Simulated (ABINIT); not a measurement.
# LiHF2 (R-3m): a self-consistent loop beyond G0W0, cycle by cycle, part 2 of 3

Wanted: G0W0 and self-consistent gaps of LiHF2 (R-3m), with the cost of the cycles.

ABINIT 10.8.3; LDA and many-body steps on it, plane waves. Known limits of the many-body steps: not at the basis limit.

So far. Step 4 (G0W0): The gap on the mesh goes from 8.10 eV to 13.27 eV, a correction of +5.16 eV. Step 5 (Self-consistent COHSEX, cycle 1): Against G0W0 in ABINIT (4×4×4 mesh, 22 bands, screening to 87.1 eV, Godby-Needs plasmon pole), the gap moves by +1.193 eV.

### Step 6. Screening, 4×4×4 mesh, 22 bands, screening to 87.1 eV

This step: RPA screening on LDA, plane waves, norm-conserving pseudopotentials.

The input, run.abi:

```
acell 3*1.0 Angstrom
rprim 
  1.466983587415 0.846963369091 4.366688724100
  -1.466983587415 0.846963369091 4.366688724100
  0.000000000000 -1.693926738182 4.366688724100
ntypat 3
znucl 3 1 9
natom 4
typat 1 2 3 3
xred 
  0.000000000000 0.000000000000 0.000000000000
  0.500000000000 0.500000000000 0.500000000000
  0.413301880000 0.413301880000 0.413301880000
  0.586698120000 0.586698120000 0.586698120000
pp_dirpath "pseudos"
pseudos "Li.upf, H.upf, F.upf"
ecut 36
ngkpt 4 4 4
nshiftk 1
shiftk 0 0 0
kptopt 1
chksymbreak 0
istwfk *1
occopt 1
irdwfk 1
optdriver 3
nband 22
ecuteps 3.2
inclvkb 2
awtr 1
symchi 1
gwcalctyp 27
nfreqre 1
nfreqim 0
mbpt_sciss 6.646 eV
nqptdm 1
qptdm 
  0 0 0
indata_prefix "in"
outdata_prefix "out"
tmpdata_prefix "tmp"
```

The run is started by

```bash
$ OMP_NUM_THREADS=1 mpirun -n 4 abinit run.abi > log
```

The log of the run:

```text
.Version 10.8.3 of ABINIT. v10.8.2 released Aug 2026.

 Symmetries : space group R-3 m (#166); Bravais hR (rhombohedral)
[... echo of the input left out ...]
== DATASET  1 ==================================================================
-   mpi_nproc: 4, omp_nthreads: 1 (-1 if OMP is not activated)

--- !DatasetInfo
iteration_state: {dtset: 1, }
dimensions: {natom: 4, nkpt: 13, mband: 22, nsppol: 1, nspinor: 1, nspden: 1, mpw: 2290, }
cutoff_energies: {ecut:  36.0, pawecutdg:  -1.0, }
electrons: {nelect:   1.80000000E+01, charge:   0.00000000E+00, occopt:   1.00000000E+00, tsmear:   1.00000000E-02, }

 SCREENING: Calculation of the susceptibility and dielectric matrices

 Based on a program developped by R.W. Godby, V. Olevano, G. Onida, and L. Reining.
 Incorporated in ABINIT by V. Olevano, G.-M. Rignanese, and M. Torrent.
.Using double precision arithmetic ; gwpc =  8

[... cell and pseudopotentials left out ...]
--------------------------------------------------------------------------------

 ==== K-mesh for the wavefunctions ====
 Number of points in the irreducible wedge :    13
[... list of points left out ...]
 Together with 12 symmetry operations and time-reversal symmetry
 yields    64 points in the full Brillouin Zone.

 ==== Q-mesh for the screening function ====
 Number of points in the irreducible wedge :    13
[... list of points left out ...]
 Together with 12 symmetry operations and time-reversal symmetry
 yields    64 points in the full Brillouin Zone.

 setmesh: FFT mesh size selected  =    32x   32x   32
          total number of points  =        32768

 vcoul_init : cutoff-mode = AUXILIARY_FUNCTION
 q-points for optical limit:   1
     1)      0.000010    0.000020    0.000030

 Dielectric matrix will be calculated only for some
 selected q points provided by the user through the input variables
 nqptdm and qptdm

- screening: taking advantage of time-reversal symmetry
- Maximum band index for partially occupied states nbvw = 9
- Remaining bands to be divided among processors   nbcw = 13
- Number of bands treated by each node ~3

 rdqps: reading QP wavefunctions of the previous step
        looking for file in_QPS
 file not found, 1st iteration initialized with KS eigenelements

 screening : performing a first self-consistency
 update of the energies in W by a scissor operator
 applying a scissor operator of [eV] :   6.646

 Number of electrons calculated from density =   18.0000; Expected =   18.0000
 average of density, n =  0.081937
 r_s =    1.4283
 omega_plasma =   27.6119 [eV]

 calculating chi0 at frequencies [eV] :
  1    0.000000E+00    0.000000E+00

--------------------------------------------------------------------------------
  q-point number  1        q = ( 0.000000, 0.000000, 0.000000) [r.l.u.]
--------------------------------------------------------------------------------
[... chi0 elements left out ...]
 For q-point:  0.000010 0.000020 0.000030
  dielectric constant =   1.6205
  dielectric constant without local fields =   1.6510

  Average fulfillment of the sum rule on Im[epsilon] for q-point    1 :     29.30  [%]
[... wings left out ...]
== END DATASET(S) ==============================================================
================================================================================

 -outvars: echo values of variables after computation  --------
           etotal      0.0000000000E+00
            nband          22
             nkpt          13
          spgroup         166
 [... the other variables as echoed above ...]

 Calculation completed.
```

Run time: 2.3 s. Hardware: 4 MPI ranks of Arm Neoverse V2, shared host; peak memory 0.18 GiB; 8.9 s of CPU time.

This step gave:

```
ε∞ with local fields, on this mesh, along the program's q direction : 1.621
the same without local fields                                       : 1.651
plasma frequency                                                    : 27.61 eV
plane waves in the screening matrix                                 : 61
```

This screening uses the functional's bands under a rigid shift, the mean opening of the cycle before.

### Step 7. Screening, 4×4×4 mesh, 22 bands, screening to 87.1 eV

This step: RPA screening on LDA from quasiparticle energies and orbitals, plane waves, norm-conserving pseudopotentials.

run.abi: that of step 6 with these lines changed.

```diff
@@ -34,6 +34,17 @@
 nfreqim 0
-mbpt_sciss 6.646 eV
-nqptdm 1
+irdqps 1
+nqptdm 12
 qptdm 
-  0 0 0
+  0.2500000000 0.0000000000 0.0000000000
+  0.5000000000 0.0000000000 0.0000000000
+  0.2500000000 0.2500000000 0.0000000000
+  0.5000000000 0.2500000000 0.0000000000
+  -0.2500000000 0.2500000000 0.0000000000
+  0.5000000000 0.5000000000 0.0000000000
+  0.2500000000 0.2500000000 0.2500000000
+  0.5000000000 0.2500000000 0.2500000000
+  -0.2500000000 0.2500000000 0.2500000000
+  0.5000000000 0.5000000000 0.2500000000
+  -0.2500000000 0.5000000000 0.2500000000
+  0.5000000000 0.5000000000 0.5000000000
 indata_prefix "in"
```

The input, mrgscr.stdin:

```
2
merged
q0_SCR
out_SCR
1
```

The run is started by

```bash
$ OMP_NUM_THREADS=1 mpirun -n 4 abinit run.abi > log; mrgscr < mrgscr.stdin
```

The log of the run:

```text
.Version 10.8.3 of ABINIT. v10.8.2 released Aug 2026.

 Symmetries : space group R-3 m (#166); Bravais hR (rhombohedral)
[... echo of the input left out ...]
== DATASET  1 ==================================================================
-   mpi_nproc: 4, omp_nthreads: 1 (-1 if OMP is not activated)

--- !DatasetInfo
iteration_state: {dtset: 1, }
dimensions: {natom: 4, nkpt: 13, mband: 22, nsppol: 1, nspinor: 1, nspden: 1, mpw: 2290, }
cutoff_energies: {ecut:  36.0, pawecutdg:  -1.0, }
[...]
q-point number  1        q = ( 0.250000, 0.000000, 0.000000) [r.l.u.]
--------------------------------------------------------------------------------
[... chi0 elements left out ...]
  Average fulfillment of the sum rule on Im[epsilon] for q-point    2 :     40.52  [%]

--------------------------------------------------------------------------------
  q-point number  2        q = ( 0.500000, 0.000000, 0.000000) [r.l.u.]
--------------------------------------------------------------------------------
[... chi0 elements left out ...]
  Average fulfillment of the sum rule on Im[epsilon] for q-point    3 :     31.12  [%]

 [... 10 further q-points ...]
```

Elapsed: 6.4 s, on 4 MPI ranks; peak memory 0.62 GiB.

This step gave:

```yaml
plasma_frequency: 27.61 eV
plane_waves_in_the_screening_matrix: 61
```

This screening reads the quasiparticle levels of the cycle before.

### Step 8. Self-consistent COHSEX, cycle 2

The corrected levels of the last cycle go back in.

This step: self-consistent COHSEX on LDA, plane waves, norm-conserving pseudopotentials.

run.abi: that of step 7 with these lines changed.

```diff
@@ -25,14 +25,10 @@
 irdwfk 1
-optdriver 3
+optdriver 4
 nband 22
-ecuteps 3.2
-inclvkb 2
-awtr 1
-symchi 1
 gwcalctyp 27
-nfreqre 1
-nfreqim 0
-irdqps 1
-nqptdm 12
-qptdm 
+ecutsigx 36
+symsigma 0
+nkptgw 13
+kptgw 
+  0.0000000000 0.0000000000 0.0000000000
   0.2500000000 0.0000000000 0.0000000000
@@ -49,2 +45,19 @@
   0.5000000000 0.5000000000 0.5000000000
+bdgw 
+  1 15
+  1 15
+  1 15
+  1 15
+  1 15
+  1 15
+  1 15
+  1 15
+  1 15
+  1 15
+  1 15
+  1 15
+  1 15
+ecuteps 3.2
+irdscr 1
+irdqps 1
 indata_prefix "in"
```

The run is started by

```bash
$ OMP_NUM_THREADS=1 mpirun -n 4 abinit run.abi > log
```

The log of the run:

```text
.Version 10.8.3 of ABINIT. v10.8.2 released Aug 2026.

 Symmetries : space group R-3 m (#166); Bravais hR (rhombohedral)
[... echo of the input left out ...]
== DATASET  1 ==================================================================
-   mpi_nproc: 4, omp_nthreads: 1 (-1 if OMP is not activated)

--- !DatasetInfo
iteration_state: {dtset: 1, }
dimensions: {natom: 4, nkpt: 13, mband: 22, nsppol: 1, nspinor: 1, nspden: 1, mpw: 2290, }
cutoff_energies: {ecut:  36.0, pawecutdg:  -1.0, }
[...]
.  kptgw no:  3; Maximum DeltaE = (   0.929   0.000) for band index: 15
[...]
.  kptgw no: 12; Maximum DeltaE = (   0.823  -0.000) for band index: 14
.  kptgw no: 13; Maximum DeltaE = (   0.814  -0.000) for band index: 12

== END DATASET(S) ==============================================================
================================================================================

 -outvars: echo values of variables after computation  --------
           etotal      0.0000000000E+00
            nband          22
             nkpt          13
          spgroup         166
 [... the other variables as echoed above ...]

 Calculation completed.
```

Wall time 60 s (4 MPI ranks); peak memory 1.8 GiB.

Numbers from this step:

```
quasiparticle gap on the mesh                         : 15.46 eV
gap of the density functional on the mesh             : 8.102 eV
k of the valence top                                  : 0.5, 0.5, 0.5
k of the conduction bottom                            : 0, 0, 0
least direct quasiparticle gap on the computed points : 15.46 eV
```

Against the cycle before, the gap moves by +1.003 eV.

### Step 9. Screening, 4×4×4 mesh, 22 bands, screening to 87.1 eV

This step: RPA screening on LDA, plane waves, norm-conserving pseudopotentials.

The input, run.abi:

```
acell 3*1.0 Angstrom
rprim 
  1.466983587415 0.846963369091 4.366688724100
  -1.466983587415 0.846963369091 4.366688724100
  0.000000000000 -1.693926738182 4.366688724100
ntypat 3
znucl 3 1 9
natom 4
typat 1 2 3 3
xred 
  0.000000000000 0.000000000000 0.000000000000
  0.500000000000 0.500000000000 0.500000000000
  0.413301880000 0.413301880000 0.413301880000
  0.586698120000 0.586698120000 0.586698120000
pp_dirpath "pseudos"
pseudos "Li.upf, H.upf, F.upf"
ecut 36
ngkpt 4 4 4
nshiftk 1
shiftk 0 0 0
kptopt 1
chksymbreak 0
istwfk *1
occopt 1
irdwfk 1
optdriver 3
nband 22
ecuteps 3.2
inclvkb 2
awtr 1
symchi 1
gwcalctyp 27
nfreqre 1
nfreqim 0
mbpt_sciss 7.629 eV
nqptdm 1
qptdm 
  0 0 0
indata_prefix "in"
outdata_prefix "out"
tmpdata_prefix "tmp"
```

The log of the run:

```text
.Version 10.8.3 of ABINIT. v10.8.2 released Aug 2026.

 Symmetries : space group R-3 m (#166); Bravais hR (rhombohedral)
[... echo of the input left out ...]
== DATASET  1 ==================================================================
-   mpi_nproc: 4, omp_nthreads: 1 (-1 if OMP is not activated)

--- !DatasetInfo
iteration_state: {dtset: 1, }
dimensions: {natom: 4, nkpt: 13, mband: 22, nsppol: 1, nspinor: 1, nspden: 1, mpw: 2290, }
cutoff_energies: {ecut:  36.0, pawecutdg:  -1.0, }
[...]
[... chi0 elements left out ...]
 For q-point:  0.000010 0.000020 0.000030
  dielectric constant =   1.5962
  dielectric constant without local fields =   1.6247

  Average fulfillment of the sum rule on Im[epsilon] for q-point    1 :     30.21  [%]
[... wings left out ...]
== END DATASET(S) ==============================================================
================================================================================

 -outvars: echo values of variables after computation  --------
           etotal      0.0000000000E+00
            nband          22
             nkpt          13
          spgroup         166
 [... the other variables as echoed above ...]

 Calculation completed.
```

The job ended after 2.3 s (4 MPI ranks; peak memory 0.18 GiB).

Numbers from this step:

| Item | Value |
| --- | --- |
| ε∞ with local fields, on this mesh, along the program's q direction | 1.596 |
| the same without local fields | 1.625 |
| plasma frequency | 27.61 eV |
| plane waves in the screening matrix | 61 |

This screening uses the functional's bands under a rigid shift, the mean opening of the cycle before.

### Step 10. Screening, 4×4×4 mesh, 22 bands, screening to 87.1 eV

This step: RPA screening on LDA from quasiparticle energies and orbitals, plane waves, norm-conserving pseudopotentials.

run.abi: that of step 9 with these lines changed.

```diff
@@ -34,6 +34,17 @@
 nfreqim 0
-mbpt_sciss 7.629 eV
-nqptdm 1
+irdqps 1
+nqptdm 12
 qptdm 
-  0 0 0
+  0.2500000000 0.0000000000 0.0000000000
+  0.5000000000 0.0000000000 0.0000000000
+  0.2500000000 0.2500000000 0.0000000000
+  0.5000000000 0.2500000000 0.0000000000
+  -0.2500000000 0.2500000000 0.0000000000
+  0.5000000000 0.5000000000 0.0000000000
+  0.2500000000 0.2500000000 0.2500000000
+  0.5000000000 0.2500000000 0.2500000000
+  -0.2500000000 0.2500000000 0.2500000000
+  0.5000000000 0.5000000000 0.2500000000
+  -0.2500000000 0.5000000000 0.2500000000
+  0.5000000000 0.5000000000 0.5000000000
 indata_prefix "in"
```

mrgscr.stdin is that of step 7.

The run is started by

```bash
$ OMP_NUM_THREADS=1 mpirun -n 4 abinit run.abi > log; mrgscr < mrgscr.stdin
```

The log of the run:

```text
.Version 10.8.3 of ABINIT. v10.8.2 released Aug 2026.

 Symmetries : space group R-3 m (#166); Bravais hR (rhombohedral)
[... echo of the input left out ...]
== DATASET  1 ==================================================================
-   mpi_nproc: 4, omp_nthreads: 1 (-1 if OMP is not activated)

--- !DatasetInfo
iteration_state: {dtset: 1, }
dimensions: {natom: 4, nkpt: 13, mband: 22, nsppol: 1, nspinor: 1, nspden: 1, mpw: 2290, }
cutoff_energies: {ecut:  36.0, pawecutdg:  -1.0, }
[...]
q-point number  1        q = ( 0.250000, 0.000000, 0.000000) [r.l.u.]
--------------------------------------------------------------------------------
[... chi0 elements left out ...]
  Average fulfillment of the sum rule on Im[epsilon] for q-point    2 :     41.18  [%]

--------------------------------------------------------------------------------
  q-point number  2        q = ( 0.500000, 0.000000, 0.000000) [r.l.u.]
--------------------------------------------------------------------------------
[... chi0 elements left out ...]
  Average fulfillment of the sum rule on Im[epsilon] for q-point    3 :     31.61  [%]

 [... 10 further q-points ...]
```

Elapsed: 6.3 s, on 4 MPI ranks; peak memory 0.62 GiB.

Numbers from this step:

```yaml
plasma_frequency: 27.61 eV
plane_waves_in_the_screening_matrix: 61
```

This screening reads the quasiparticle levels of the cycle before.

### Step 11. Self-consistent COHSEX, cycle 3

This step: self-consistent COHSEX on LDA, plane waves, norm-conserving pseudopotentials.

run.abi: that of step 10 with these lines changed.

```diff
@@ -25,14 +25,10 @@
 irdwfk 1
-optdriver 3
+optdriver 4
 nband 22
-ecuteps 3.2
-inclvkb 2
-awtr 1
-symchi 1
 gwcalctyp 27
-nfreqre 1
-nfreqim 0
-irdqps 1
-nqptdm 12
-qptdm 
+ecutsigx 36
+symsigma 0
+nkptgw 13
+kptgw 
+  0.0000000000 0.0000000000 0.0000000000
   0.2500000000 0.0000000000 0.0000000000
@@ -49,2 +45,19 @@
   0.5000000000 0.5000000000 0.5000000000
+bdgw 
+  1 15
+  1 15
+  1 15
+  1 15
+  1 15
+  1 15
+  1 15
+  1 15
+  1 15
+  1 15
+  1 15
+  1 15
+  1 15
+ecuteps 3.2
+irdscr 1
+irdqps 1
 indata_prefix "in"
```

The run is started by

```bash
$ OMP_NUM_THREADS=1 mpirun -n 4 abinit run.abi > log
```

The log of the run:

```text
.Version 10.8.3 of ABINIT. v10.8.2 released Aug 2026.

 Symmetries : space group R-3 m (#166); Bravais hR (rhombohedral)
[... echo of the input left out ...]
== DATASET  1 ==================================================================
-   mpi_nproc: 4, omp_nthreads: 1 (-1 if OMP is not activated)

--- !DatasetInfo
iteration_state: {dtset: 1, }
dimensions: {natom: 4, nkpt: 13, mband: 22, nsppol: 1, nspinor: 1, nspden: 1, mpw: 2290, }
cutoff_energies: {ecut:  36.0, pawecutdg:  -1.0, }
[...]
.  kptgw no:  3; Maximum DeltaE = (   0.132  -0.000) for band index: 15
[...]
.  kptgw no: 12; Maximum DeltaE = (   0.107   0.000) for band index: 12
.  kptgw no: 13; Maximum DeltaE = (   0.110   0.000) for band index: 12

== END DATASET(S) ==============================================================
================================================================================

 -outvars: echo values of variables after computation  --------
           etotal      0.0000000000E+00
            nband          22
             nkpt          13
          spgroup         166
 [... the other variables as echoed above ...]

 Calculation completed.
```

Run time: 61 s. Hardware: 4 MPI ranks; peak memory 1.8 GiB; 4 min of CPU time.

Numbers from this step:

- quasiparticle gap on the mesh: 15.55 eV
- gap of the density functional on the mesh: 8.102 eV
- k of the valence top: 0, 0, 0
- k of the conduction bottom: 0, 0, 0
- least direct quasiparticle gap on the computed points: 15.55 eV

Against the cycle before, the gap moves by +0.090 eV.

### Step 12. Screening, 4×4×4 mesh, 22 bands, screening to 87.1 eV

This step: RPA screening on LDA, plane waves, norm-conserving pseudopotentials.

The input, run.abi:

```
acell 3*1.0 Angstrom
rprim 
  1.466983587415 0.846963369091 4.366688724100
  -1.466983587415 0.846963369091 4.366688724100
  0.000000000000 -1.693926738182 4.366688724100
ntypat 3
znucl 3 1 9
natom 4
typat 1 2 3 3
xred 
  0.000000000000 0.000000000000 0.000000000000
  0.500000000000 0.500000000000 0.500000000000
  0.413301880000 0.413301880000 0.413301880000
  0.586698120000 0.586698120000 0.586698120000
pp_dirpath "pseudos"
pseudos "Li.upf, H.upf, F.upf"
ecut 36
ngkpt 4 4 4
nshiftk 1
shiftk 0 0 0
kptopt 1
chksymbreak 0
istwfk *1
occopt 1
irdwfk 1
optdriver 3
nband 22
ecuteps 3.2
inclvkb 2
awtr 1
symchi 1
gwcalctyp 27
nfreqre 1
nfreqim 0
mbpt_sciss 7.720 eV
nqptdm 1
qptdm 
  0 0 0
indata_prefix "in"
outdata_prefix "out"
tmpdata_prefix "tmp"
```

The log of the run:

```text
.Version 10.8.3 of ABINIT. v10.8.2 released Aug 2026.

 Symmetries : space group R-3 m (#166); Bravais hR (rhombohedral)
[... echo of the input left out ...]
== DATASET  1 ==================================================================
-   mpi_nproc: 4, omp_nthreads: 1 (-1 if OMP is not activated)

--- !DatasetInfo
iteration_state: {dtset: 1, }
dimensions: {natom: 4, nkpt: 13, mband: 22, nsppol: 1, nspinor: 1, nspden: 1, mpw: 2290, }
cutoff_energies: {ecut:  36.0, pawecutdg:  -1.0, }
[...]
[... chi0 elements left out ...]
 For q-point:  0.000010 0.000020 0.000030
  dielectric constant =   1.5941
  dielectric constant without local fields =   1.6224

  Average fulfillment of the sum rule on Im[epsilon] for q-point    1 :     30.30  [%]
[... wings left out ...]
== END DATASET(S) ==============================================================
================================================================================

 -outvars: echo values of variables after computation  --------
           etotal      0.0000000000E+00
            nband          22
             nkpt          13
          spgroup         166
 [... the other variables as echoed above ...]

 Calculation completed.
```

Wall time 2.4 s (4 MPI ranks); peak memory 0.18 GiB; 9.1 s of CPU time.

Numbers from this step:

```
ε∞ with local fields, on this mesh, along the program's q direction : 1.594
the same without local fields                                       : 1.622
plasma frequency                                                    : 27.61 eV
plane waves in the screening matrix                                 : 61
```

This screening uses the functional's bands under a rigid shift, the mean opening of the cycle before.

(Continued in part 3 of 3.)

[Paths, hosts, dates, memory and timing lines, banners, echoed tables and standing remarks are left out of the program output.]

[Logs are printed without paths, hosts, clocks, repeated set-up lines and the standing remarks that a program may print on its own settings, such as how far it seeks lower states.]

[Runs of the session that timed out or met a known fault of the program may be left out.]

[Hosts, paths, dates, database ids (printed as entryN), source tags and the programs' standing remarks are cut or masked in the printed files.]

[G0W0 gaps are taken among the corrected bands and points alone; a level outside them can change the order at an edge.]

[Where the unnamed code stands beside ABINIT at settings called matched, ABINIT's density can come from a denser mesh and the files from another edition; pairs whose starting gaps differed by over 0.03 eV were left out, so agreement reads better than it is.]
